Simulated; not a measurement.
# What GeSe2 (model cell, started as fluorite) distorts into, part 2 of 3

Aim: this structure of GeSe2 (model cell, started as fluorite) is to be tested for unstable modes, and one is followed downhill.

DFT PBE, scalar-relativistic, plane waves, PAW; PAW set soft_1.

So far, highest frequency on the path or at a solved wavevector (cm⁻¹): step 2 (phonons on a q mesh) 104. Also lowest frequency on the path (cm⁻¹): step 2 -121.

The structure was built from a prototype and need not be the compound's stable phase.

**4. The mode frozen in, largest atomic shift 0.45 Å**

The atoms are moved along the unstable eigenvector, the largest shift by 0.45 Å, with the cell fixed.

input.yaml reads:

```yaml
crystal:
  lattice:
    - [0.0, -3.2996480438, -3.2996480438]
    - [0.0, 3.2996480438, -3.2996480438]
    - [6.5992960877, 0.0, 0.0]
  atoms:
    - { symbol: Ge, position: [0.5, 0.5, 0.5] }
    - { symbol: Ge, position: [0.0, 0.0, 0.0] }
    - { symbol: Se, position: [0.0, 0.5, 0.6818109092] }
    - { symbol: Se, position: [0.5, 0.0, 0.3181890908] }
    - { symbol: Se, position: [0.0, 0.5, 0.1818109092] }
    - { symbol: Se, position: [0.5, 0.0, 0.8181890908] }
kpoints:
  mp_grid: { grid: [8, 8, 6] }
hamiltonian:
  xc: pbe
  pseudopotentials: { kind: paw, paw: { folder: soft_1 } }
scf:
  occupations: { method: methfessel_paxton, width: 0.2 }
output:
  forces: true
  stress: true
  eigenvalues: true
```

Launch:

```bash
$ dft run input.yaml --threads 4 --pin off --max-ram 10240MiB --backend cpu --events-out ev --progress --plain --runs-dir out
```

Numbers of over 12 decimals in the logs are rounded to 6 here.

Log:

```text
[...]
Crystal: 6 atoms, lattice volume = 143.702 Å³
Basis set: ecut = 420 eV, 2799 PW (Γ), exchange–correlation on 64×64×90 points (8 copies of the dense FFT grid, shifted against one another)
Bands: 56, of which v1, the nominal top of the filled ones, is band 46 counted from 1 (45 counted from 0)
Symmetry: 16 space group operations
[...]
k-points: 60 of 384
[...]
k-point 0: bands = [... 42 lower, 5.3009, 5.8301, 7.0184, 7.8234, 7.8234, 8.2423, 9.5921, 10.2628, ... 6 higher]
  k-point 1: bands = [... 42 lower, 5.7267, 5.9283, 6.9571, 7.8443, 7.8443, 8.0144, 9.3139, 10.0731, ... 6 higher]
  k-point 2: bands = [... 42 lower, 6.0985, 6.2268, 6.6122, 7.4320, 7.8759, 7.8759, 9.0356, 9.6484, ... 6 higher]
  k-point 59: bands = [... 42 lower, 6.9411, 6.9411, 7.2056, 7.2056, 9.4618, 9.4618, 11.7537, 11.7537, ... 6 higher]
[key lines of the parts left out:]
SCF converged after 8 iterations
Free energy (F): -30465.521956 eV
Fermi energy:    7.635177 eV
P = ⅓ Tr σ = -1.0160 GPa (-10.160 kbar)
```

Wall time 8 s (4 threads of Arm Neoverse V2, shared host); peak memory 0.69 GiB; 31 s of CPU time.

This step gave:

```yaml
pressure: -1.016 GPa
energy_from_the_undistorted_cell: -128.9 meV/atom
```

The energy, extrapolated to zero smearing, is -128.94 meV/atom against the undistorted cell.

The run ends at a pressure of -1.02 GPa, with forces up to 0.24 eV/Å.

**5. Energy along the mode, all amplitudes (two of the runs are shown above)**

An imaginary frequency means negative curvature, so the energy should fall and then rise again as anharmonic terms take over.

This step gave:

```yaml
depth_at_the_lowest_point_sampled: 128.9 meV/atom
largest_atomic_shift_at_that_point: 0.45 Å
```

Energy from the parent against largest atomic shift:

```tsv
largest atomic shift (Å)	energy from the parent (meV/atom)
0.000	0
0.040	-2.04
0.080	-8.03
0.140	-23.3
0.220	-51.4
0.320	-92.1
0.450	-129
0.600	-128
```

Displacement at unit largest shift by atom:

```tsv
atom	x (Å)	y (Å)	z (Å)	size
Ge1	0.00	0.00	0.00	0.00
Ge2	0.00	0.00	0.00	0.00
Se3	-1.00	0.00	0.00	1.00
Se4	1.00	0.00	0.00	1.00
Se5	-1.00	0.00	0.00	1.00
Se6	1.00	0.00	0.00	1.00
```

The lowest of the steps tried is at 0.45 Å, 129 meV/atom below the parent; the bottom of the well need not coincide with a step.

**6. Relaxation from the frozen mode**

Starting from the lowest point found, all atoms and the cell are let go, so that strain and other modes of the same symmetry can join in.

Edit input.yaml of step 4 so:

```diff
@@ -23 +23,6 @@
   eigenvalues: true
+relax:
+  adjacent_minimum: "off"
+  f_tol: 0.002
+  max_steps: 120
+  cell: { stress_tol: 0.03 }
```

Log:

```text
[...]
Crystal: 6 atoms, lattice volume = 143.702 Å³
Basis set: ecut = 420 eV, 2799 PW (Γ), exchange–correlation on 64×64×90 points (8 copies of the dense FFT grid, shifted against one another)
Bands: 56, of which v1, the nominal top of the filled ones, is band 46 counted from 1 (45 counted from 0)
Symmetry: 16 space group operations
[...]
k-points: 60 of 384
[...]
SCF iter   1: F=—  HF=-30466.067753 eV  |F-HF|=—  |Δ(HF+E_count)|=         —  Δρ=3.20e-2  dr2=1.64e0  ethr=3.10e-3  ⟨swp⟩=6.7  Hψ=12216  notcnv=0
[...]
SCF iter   8: F=-30465.521956 eV  HF=-30465.521956 eV  |F-HF|=1.14e-9  |Δ(HF+E_count)|=   1.69e-7  S|Δr|=    0.00e0  Δρ=2.33e-6  dr2=6.79e-9  ethr=1.09e-10  ⟨swp⟩=9.8  Hψ=15298  notcnv=0
SCF 1 converged in 8 iterations: F = -30465.521956 eV  dr2 = 6.79e-9
[...]
relax step   1: F+E_penalty+E_count = -30465.52195595 eV  Δ(F+E_penalty+E_count) = +0.000e0 eV  max|allowed force component| = 2.439e-1 eV/Å  Δτ_max = 0.0000 Å  P = -1.016 GPa  Ω = 143.702 Å³  (8 SCF iters, dr2 threshold 1.00e-7 eV, accepted)
Crystal: 6 atoms, lattice volume = 146.291 Å³
Basis set: ecut = 420 eV, 2855 PW (Γ), exchange–correlation on 64×64×90 points (8 copies of the dense FFT grid, shifted against one another)
[...]
SCF iter   6: F=-30465.707746 eV  HF=-30465.707746 eV  |F-HF|=3.16e-8  |Δ(HF+E_count)|=   1.06e-6  S|Δr|=    0.00e0  Δρ=8.20e-6  dr2=8.06e-8  ethr=6.52e-10  ⟨swp⟩=5.7  Hψ=17629  notcnv=0
SCF 2 converged in 6 iterations: F = -30465.707746 eV  dr2 = 8.06e-8
relax step   2: F+E_penalty+E_count = -30465.70774594 eV  Δ(F+E_penalty+E_count) = -1.858e-1 eV  max|allowed force component| = 3.297e-1 eV/Å  Δτ_max = 0.1145 Å  P = -1.071 GPa  Ω = 146.291 Å³  energy of the carried Pulay correction = -2.682e-4 eV  (6 SCF iters, dr2 threshold 6.00e-7 eV, accepted)
Crystal: 6 atoms, lattice volume = 145.533 Å³
Basis set: ecut = 420 eV, 2881 PW (Γ), exchange–correlation on 64×64×90 points (8 copies of the dense FFT grid, shifted against one another)
[...]
SCF iter   6: F=-30465.871226 eV  HF=-30465.871226 eV  |F-HF|=2.63e-8  |Δ(HF+E_count)|=   5.78e-7  S|Δr|=    0.00e0  Δρ=1.12e-5  dr2=1.12e-7  ethr=6.52e-10  ⟨swp⟩=8.0  Hψ=17975  notcnv=0
SCF 3 converged in 6 iterations: F = -30465.871226 eV  dr2 = 1.12e-7
[...]
relax step   3: F+E_penalty+E_count = -30465.87122556 eV  Δ(F+E_penalty+E_count) = -1.635e-1 eV  max|allowed force component| = 8.409e-1 eV/Å  Δτ_max = 0.0623 Å  P = +0.313 GPa  Ω = 145.533 Å³  energy of the carried Pulay correction = -1.902e-4 eV  (6 SCF iters, dr2 threshold 6.00e-7 eV, accepted)
[... from here on, the SCF cycles and remarks between the steps are left out ...]
relax step   4: F+E_penalty+E_count = -30466.21059306 eV  Δ(F+E_penalty+E_count) = -3.394e-1 eV  max|allowed force component| = 7.978e-1 eV/Å  Δτ_max = 0.0260 Å  P = +2.457 GPa  Ω = 140.856 Å³  energy of the carried Pulay correction = +3.005e-4 eV  (6 SCF iters, dr2 threshold 6.00e-7 eV, accepted)
relax step   5: F+E_penalty+E_count = -30466.50028237 eV  Δ(F+E_penalty+E_count) = -2.897e-1 eV  max|allowed force component| = 1.972e-2 eV/Å  Δτ_max = 0.0757 Å  P = +1.185 GPa  Ω = 141.254 Å³  energy of the carried Pulay correction = +2.581e-4 eV  (6 SCF iters, dr2 threshold 6.00e-7 eV, accepted)
relax step   6: F+E_penalty+E_count = -30466.58661048 eV  Δ(F+E_penalty+E_count) = -8.633e-2 eV  max|allowed force component| = 1.252e-1 eV/Å  Δτ_max = 0.0123 Å  P = -0.037 GPa  Ω = 144.242 Å³  energy of the carried Pulay correction = -5.635e-5 eV  (6 SCF iters, dr2 threshold 6.00e-7 eV, accepted)
relax step   7: F+E_penalty+E_count = -30466.65852811 eV  Δ(F+E_penalty+E_count) = -7.192e-2 eV  max|allowed force component| = 8.126e-2 eV/Å  Δτ_max = 0.0284 Å  P = -0.338 GPa  Ω = 144.967 Å³  energy of the carried Pulay correction = -1.316e-4 eV  (6 SCF iters, dr2 threshold 6.00e-7 eV, accepted)
relax step   8: F+E_penalty+E_count = -30466.68081954 eV  Δ(F+E_penalty+E_count) = -2.229e-2 eV  max|allowed force component| = 4.761e-2 eV/Å  Δτ_max = 0.0287 Å  P = +0.011 GPa  Ω = 143.816 Å³  energy of the carried Pulay correction = -1.188e-5 eV  (6 SCF iters, dr2 threshold 6.00e-7 eV, accepted)
relax step   9: F+E_penalty+E_count = -30466.68403332 eV  Δ(F+E_penalty+E_count) = -3.214e-3 eV  max|allowed force component| = 4.591e-3 eV/Å  Δτ_max = 0.0074 Å  P = +0.034 GPa  Ω = 143.819 Å³  energy of the carried Pulay correction = -1.227e-5 eV  (5 SCF iters, dr2 threshold 2.98e-7 eV, accepted)
relax step  10: F+E_penalty+E_count = -30466.68409168 eV  Δ(F+E_penalty+E_count) = -5.836e-5 eV  max|allowed force component| = 7.684e-4 eV/Å  Δτ_max = 0.0009 Å  P = +0.003 GPa  Ω = 143.904 Å³  energy of the carried Pulay correction = -2.113e-5 eV  (5 SCF iters, dr2 threshold 8.60e-9 eV, accepted)
relax step  11: F+E_penalty+E_count = -30466.88318808 eV  Δ(F+E_penalty+E_count) = -1.991e-1 eV  max|allowed force component| = 2.531e-3 eV/Å  Δτ_max = 0.0000 Å  P = +1.547 GPa  Ω = 143.904 Å³  stress off target by 4.30e0 GPa  SCF on the basis re-selected at this cell (its energy is not comparable with the rows above)  (9 SCF iters)
relax step  12: F+E_penalty+E_count = -30467.01413082 eV  Δ(F+E_penalty+E_count) = -1.309e-1 eV  max|allowed force component| = 1.516e-1 eV/Å  Δτ_max = 0.0087 Å  P = +1.077 GPa  Ω = 145.273 Å³  energy of the carried Pulay correction = -1.974e-4 eV  (6 SCF iters, dr2 threshold 6.00e-7 eV, accepted)
relax step  13: F+E_penalty+E_count = -30467.08317864 eV  Δ(F+E_penalty+E_count) = -6.905e-2 eV  max|allowed force component| = 4.642e-1 eV/Å  Δτ_max = 0.0717 Å  P = +1.290 GPa  Ω = 149.846 Å³  energy of the carried Pulay correction = -9.159e-4 eV  (6 SCF iters, dr2 threshold 6.00e-7 eV, accepted)
relax step  14: F+E_penalty+E_count = -30467.24737654 eV  Δ(F+E_penalty+E_count) = -1.642e-1 eV  max|allowed force component| = 5.947e-2 eV/Å  Δτ_max = 0.0206 Å  P = +0.716 GPa  Ω = 148.666 Å³  energy of the carried Pulay correction = -7.334e-4 eV  (6 SCF iters, dr2 threshold 6.00e-7 eV, accepted)
relax step  15: F+E_penalty+E_count = -30467.34344735 eV  Δ(F+E_penalty+E_count) = -9.607e-2 eV  max|allowed force component| = 3.616e-2 eV/Å  Δτ_max = 0.0232 Å  P = +0.819 GPa  Ω = 149.480 Å³  energy of the carried Pulay correction = -8.812e-4 eV  (6 SCF iters, dr2 threshold 6.00e-7 eV, accepted)
relax step  16: F+E_penalty+E_count = -30467.41895469 eV  Δ(F+E_penalty+E_count) = -7.551e-2 eV  max|allowed force component| = 4.413e-3 eV/Å  Δτ_max = 0.0263 Å  P = +0.466 GPa  Ω = 152.068 Å³  energy of the carried Pulay correction = -1.355e-3 eV  (6 SCF iters, dr2 threshold 6.00e-7 eV, accepted)
relax step  17: F+E_penalty+E_count = -30467.46399102 eV  Δ(F+E_penalty+E_count) = -4.504e-2 eV  max|allowed force component| = 2.678e-2 eV/Å  Δτ_max = 0.0202 Å  P = +0.214 GPa  Ω = 153.785 Å³  energy of the carried Pulay correction = -1.704e-3 eV  (6 SCF iters, dr2 threshold 6.00e-7 eV, accepted)
relax step  18: F+E_penalty+E_count = -30467.47253630 eV  Δ(F+E_penalty+E_count) = -8.545e-3 eV  max|allowed force component| = 1.622e-2 eV/Å  Δτ_max = 0.0184 Å  P = -0.036 GPa  Ω = 155.892 Å³  energy of the carried Pulay correction = -2.160e-3 eV  (6 SCF iters, dr2 threshold 6.00e-7 eV, accepted)
relax step  19: F+E_penalty+E_count = -30467.47274844 eV  Δ(F+E_penalty+E_count) = -2.121e-4 eV  max|allowed force component| = 1.850e-3 eV/Å  Δτ_max = 0.0016 Å  P = -0.009 GPa  Ω = 155.588 Å³  energy of the carried Pulay correction = -2.093e-3 eV  (5 SCF iters, dr2 threshold 1.64e-8 eV, accepted)
relax step  20: F+E_penalty+E_count = -30467.53746672 eV  Δ(F+E_penalty+E_count) = -6.472e-2 eV  max|allowed force component| = 4.848e-3 eV/Å  Δτ_max = 0.0000 Å  P = +0.536 GPa  Ω = 155.588 Å³  stress off target by 1.51e0 GPa  SCF on the basis re-selected at this cell (its energy is not comparable with the rows above)  (9 SCF iters)
relax step  21: F+E_penalty+E_count = -30467.57223911 eV  Δ(F+E_penalty+E_count) = -3.477e-2 eV  max|allowed force component| = 1.165e-3 eV/Å  Δτ_max = 0.0229 Å  P = +0.426 GPa  Ω = 158.510 Å³  energy of the carried Pulay correction = -4.301e-4 eV  (6 SCF iters, dr2 threshold 6.00e-7 eV, accepted)
relax step  22: F+E_penalty+E_count = -30467.59201345 eV  Δ(F+E_penalty+E_count) = -1.977e-2 eV  max|allowed force component| = 8.086e-2 eV/Å  Δτ_max = 0.0203 Å  P = -0.215 GPa  Ω = 163.129 Å³  energy of the carried Pulay correction = -1.210e-3 eV  (6 SCF iters, dr2 threshold 6.00e-7 eV, accepted)
relax step  23: F+E_penalty+E_count = -30467.60144747 eV  Δ(F+E_penalty+E_count) = -9.434e-3 eV  max|allowed force component| = 1.052e-1 eV/Å  Δτ_max = 0.0298 Å  P = +0.624 GPa  Ω = 165.155 Å³  energy of the carried Pulay correction = -1.603e-3 eV  (6 SCF iters, dr2 threshold 4.09e-7 eV, accepted)
relax step  24: F+E_penalty+E_count = -30467.60623606 eV  Δ(F+E_penalty+E_count) = -4.789e-3 eV  max|allowed force component| = 1.831e-2 eV/Å  Δτ_max = 0.0076 Å  P = -0.017 GPa  Ω = 168.380 Å³  energy of the carried Pulay correction = -2.279e-3 eV  (5 SCF iters, dr2 threshold 6.00e-7 eV, accepted)
relax step  25: F+E_penalty+E_count = -30467.60642319 eV  Δ(F+E_penalty+E_count) = -1.871e-4 eV  max|allowed force component| = 8.337e-4 eV/Å  Δτ_max = 0.0043 Å  P = +0.013 GPa  Ω = 169.043 Å³  energy of the carried Pulay correction = -2.428e-3 eV  (6 SCF iters, dr2 threshold 2.09e-8 eV, accepted)
relax step  26: F+E_penalty+E_count = -30467.60635268 eV  Δ(F+E_penalty+E_count) = +7.050e-5 eV  max|allowed force component| = 1.618e-3 eV/Å  Δτ_max = 0.0041 Å  P = +0.026 GPa  Ω = 169.698 Å³  energy of the carried Pulay correction = -2.579e-3 eV  (7 SCF iters, dr2 threshold 3.69e-9 eV, accepted)
relax step  27: F+E_penalty+E_count = -30467.60632576 eV  Δ(F+E_penalty+E_count) = +2.693e-5 eV  max|allowed force component| = 2.416e-3 eV/Å  Δτ_max = 0.0003 Å  P = -0.010 GPa  Ω = 169.901 Å³  energy of the carried Pulay correction = -2.626e-3 eV  (5 SCF iters, dr2 threshold 4.89e-9 eV, accepted)
relax step  28: F+E_penalty+E_count = -30467.60635911 eV  Δ(F+E_penalty+E_count) = -3.336e-5 eV  max|allowed force component| = 1.165e-5 eV/Å  Δτ_max = 0.0004 Å  P = -0.001 GPa  Ω = 169.789 Å³  energy of the carried Pulay correction = -2.600e-3 eV  (6 SCF iters, dr2 threshold 3.65e-10 eV, accepted)
relax step  29: F+E_penalty+E_count = -30467.61137329 eV  Δ(F+E_penalty+E_count) = -5.014e-3 eV  max|allowed force component| = 1.279e-3 eV/Å  Δτ_max = 0.0000 Å  P = +0.021 GPa  Ω = 169.789 Å³  stress off target by 8.12e-2 GPa  SCF on the basis re-selected at this cell (its energy is not comparable with the rows above)  (9 SCF iters)
relax step  30: F+E_penalty+E_count = -30467.61181298 eV  Δ(F+E_penalty+E_count) = -4.397e-4 eV  max|allowed force component| = 2.600e-3 eV/Å  Δτ_max = 0.0078 Å  P = +0.024 GPa  Ω = 171.203 Å³  energy of the carried Pulay correction = -1.887e-4 eV  (6 SCF iters, dr2 threshold 1.65e-8 eV, accepted)
relax step  31: F+E_penalty+E_count = -30467.61181440 eV  Δ(F+E_penalty+E_count) = -1.415e-6 eV  max|allowed force component| = 2.650e-3 eV/Å  Δτ_max = 0.0050 Å  P = +0.013 GPa  Ω = 172.184 Å³  energy of the carried Pulay correction = -3.252e-4 eV  (6 SCF iters, dr2 threshold 6.63e-9 eV, accepted)
relax step  32: F+E_penalty+E_count = -30467.61179261 eV  Δ(F+E_penalty+E_count) = +2.178e-5 eV  max|allowed force component| = 3.928e-4 eV/Å  Δτ_max = 0.0008 Å  P = +0.002 GPa  Ω = 172.374 Å³  energy of the carried Pulay correction = -3.522e-4 eV  (6 SCF iters, dr2 threshold 4.39e-10 eV, accepted)
[...]
SCF iter   8: F=-30467.612152 eV  HF=-30467.612152 eV  |F-HF|=2.18e-11  |Δ(HF+E_count)|=  5.86e-10  S|Δr|=    0.00e0  Δρ=3.16e-8  dr2=1.39e-12  ethr=1.00e-12  ⟨swp⟩=6.0  Hψ=13917  notcnv=0
SCF 33 converged in 8 iterations: F = -30467.612152 eV  dr2 = 1.39e-12
relax step  33: F+E_penalty+E_count = -30467.61215171 eV  Δ(F+E_penalty+E_count) = -3.591e-4 eV  max|allowed force component| = 3.027e-4 eV/Å  Δτ_max = 0.0000 Å  P = +0.001 GPa  Ω = 172.374 Å³  stress off target by 2.95e-3 GPa  SCF on the basis re-selected at this cell (its energy is not comparable with the rows above)  (8 SCF iters)
[...]
SCF converged after 8 iterations
[...]
Free energy (F): -30467.612152 eV
[...]
Internal energy: -30467.615765 eV  (E = F + TS)
E sigma→0 (E₀):  -30467.613055 eV
Entropy (-TS):   0.003613 eV (0.602 meV/atom)
Fermi energy:    5.769105 eV
Step filling:    the computed levels leave a gap of 0.1107 eV = 0.6 smearing widths at the electron count; against every level under it full and every level over it empty, smearing changes F+E_penalty+E_count by +2.119 meV and its σ→0 estimate by +1.216 meV
[...]
--- Forces (eV/Å), atoms counted from 1 ---
  atom   1  Ge     0.00000000    -0.00000000    -0.00000000
  atom   2  Ge    -0.00000000     0.00000000     0.00000000
  atom   3  Se     0.00030268    -0.00000000    -0.00000000
  atom   4  Se    -0.00030268    -0.00000000    -0.00000000
  atom   5  Se     0.00030268     0.00000000     0.00000000
  atom   6  Se    -0.00030268     0.00000000     0.00000000
  max |Σ_I F_I| component: 2.26e-17 eV/Å
--- Stress (GPa, compression-positive) ---
        0.002952       0.000000      -0.000000
        0.000000      -0.000401      -0.000000
       -0.000000      -0.000000      -0.000401
  P = ⅓ Tr σ = 0.0007 GPa (0.007 kbar)
--- Band table (eV; the first three rows and the last of 60) ---
  k-point 0: bands = [... 42 lower, 5.0923, 5.0923, 5.3781, 5.3781, 5.7552, 6.9260, 7.0957, 7.1510, ... 6 higher]
  k-point 1: bands = [... 42 lower, 5.1034, 5.1034, 5.3664, 5.3664, 5.8789, 6.8585, 7.1033, 7.1600, ... 6 higher]
  k-point 2: bands = [... 42 lower, 5.1292, 5.1292, 5.3393, 5.3393, 6.1497, 6.6860, 7.1234, 7.1625, ... 6 higher]
  k-point 59: bands = [... 42 lower, 2.9341, 2.9341, 3.8511, 3.8511, 6.7861, 6.7861, 8.4442, 8.4442, ... 6 higher]
--- Relaxed structure (29 steps of the walk, 29 accepted, 4 SCFs on fresh bases) ---
  F+E_penalty+E_count = -30467.61215171 eV   max|allowed force component| = 3.027e-4 eV/Å   (the final SCF, on the basis selected at the relaxed cell)
  cell:  # Å, volume = 172.3744 Å³
    - [6.224628672894514e-17, -2.634896, -2.634896]
    - [6.224628672894504e-17, 2.634896, -2.634896]
    - [12.414118, 0, -1.2449257345977663e-16]
  atoms:
    - { symbol: Ge, position: [0.500000, 0.500000, 0.5] }
    - { symbol: Ge, position: [0, 0, 0] }
    - { symbol: Se, position: [0.0, 0.500000, 0.623502] }
    - { symbol: Se, position: [0.500000, 0.0, 0.376498] }
    - { symbol: Se, position: [0.0, 0.500000, 0.123502] }
    - { symbol: Se, position: [0.500000, 0.0, 0.876498] }
```

Elapsed: 4.9 min, on 4 threads; peak memory 0.75 GiB.

Relaxation path (22 of 33):

```tsv
step	energy less that of the first step (eV)	largest force component (eV/Å)	pressure (GPa)	volume (Å³)
1	0.0000	0.2439	-1.02	143.70
3	-0.3493	0.8409	0.31	145.53
4	-0.6886	0.7978	2.46	140.86
6	-1.0647	0.1252	-0.04	144.24
7	-1.1366	0.0813	-0.34	144.97
9	-1.1621	0.0046	0.03	143.82
10	-1.1621	0.0008	0.00	143.90
12	-1.4922	0.1516	1.08	145.27
13	-1.5612	0.4642	1.29	149.85
15	-1.8215	0.0362	0.82	149.48
16	-1.8970	0.0044	0.47	152.07
18	-1.9506	0.0162	-0.04	155.89
19	-1.9508	0.0019	-0.01	155.59
21	-2.0503	0.0012	0.43	158.51
22	-2.0701	0.0809	-0.21	163.13
24	-2.0843	0.0183	-0.02	168.38
25	-2.0845	0.0008	0.01	169.04
27	-2.0844	0.0024	-0.01	169.90
28	-2.0844	0.0000	0.00	169.79
30	-2.0899	0.0026	0.02	171.20
31	-2.0899	0.0027	0.01	172.18
33*	-2.0902	0.0003	0.00	172.37
```

Relaxation steps marked * repeat the geometry before them on a plane-wave basis chosen anew for their cell, so energy and pressure can jump there. Other such steps can lie between the rows shown.

Forces are held to the 16 operations that the run works with; a distortion that breaks them can't arise in this run.

```tsv
cell as run	before	after	change
a (Å)	4.666	3.726	-20.1 %
b (Å)	4.666	3.726	-20.1 %
c (Å)	6.599	12.414	+88.1 %
volume (Å³/atom)	23.95	28.73	+20.0 %
```

The atoms that moved most (Å, as changes of fractional coordinates times the final cell):

```tsv
atom	dx	dy	dz	length
Se6	0.724	0.000	0.000	0.724
Se3	-0.724	0.000	0.000	0.724
Se5	-0.724	0.000	0.000	0.724
Se4	0.724	0.000	0.000	0.724
```

Final coordinates:

```xyz
6
Lattice="0.0000 -2.6349 -2.6349 0.0000 2.6349 -2.6349 12.4141 0.0000 0.0000" Properties=species:S:1:pos:R:3 pbc="T T T"
Ge    6.2071    0.0000   -2.6349
Ge    0.0000    0.0000    0.0000
Se    7.7402    1.3174   -1.3174
Se    4.6739   -1.3174   -1.3174
Se    1.5332    1.3174   -1.3174
Se   10.8810   -1.3174   -1.3174
```

This step gave:

```yaml
pressure: 7.17e-4 GPa
volume_per_atom: 28.73 Å³
```

The distorted start has space group P4_2/nmc; the relaxation ends in P4_2/nmc.

(Part 2 of 3 ends here.)

[Logs are printed without paths, hosts, clocks, repeated set-up lines and the standing remarks that a program may print on its own settings, such as how far it seeks lower states.]

[Hosts, paths, dates, database ids (printed as entryN), source tags and the programs' standing remarks are cut or masked in the printed files.]
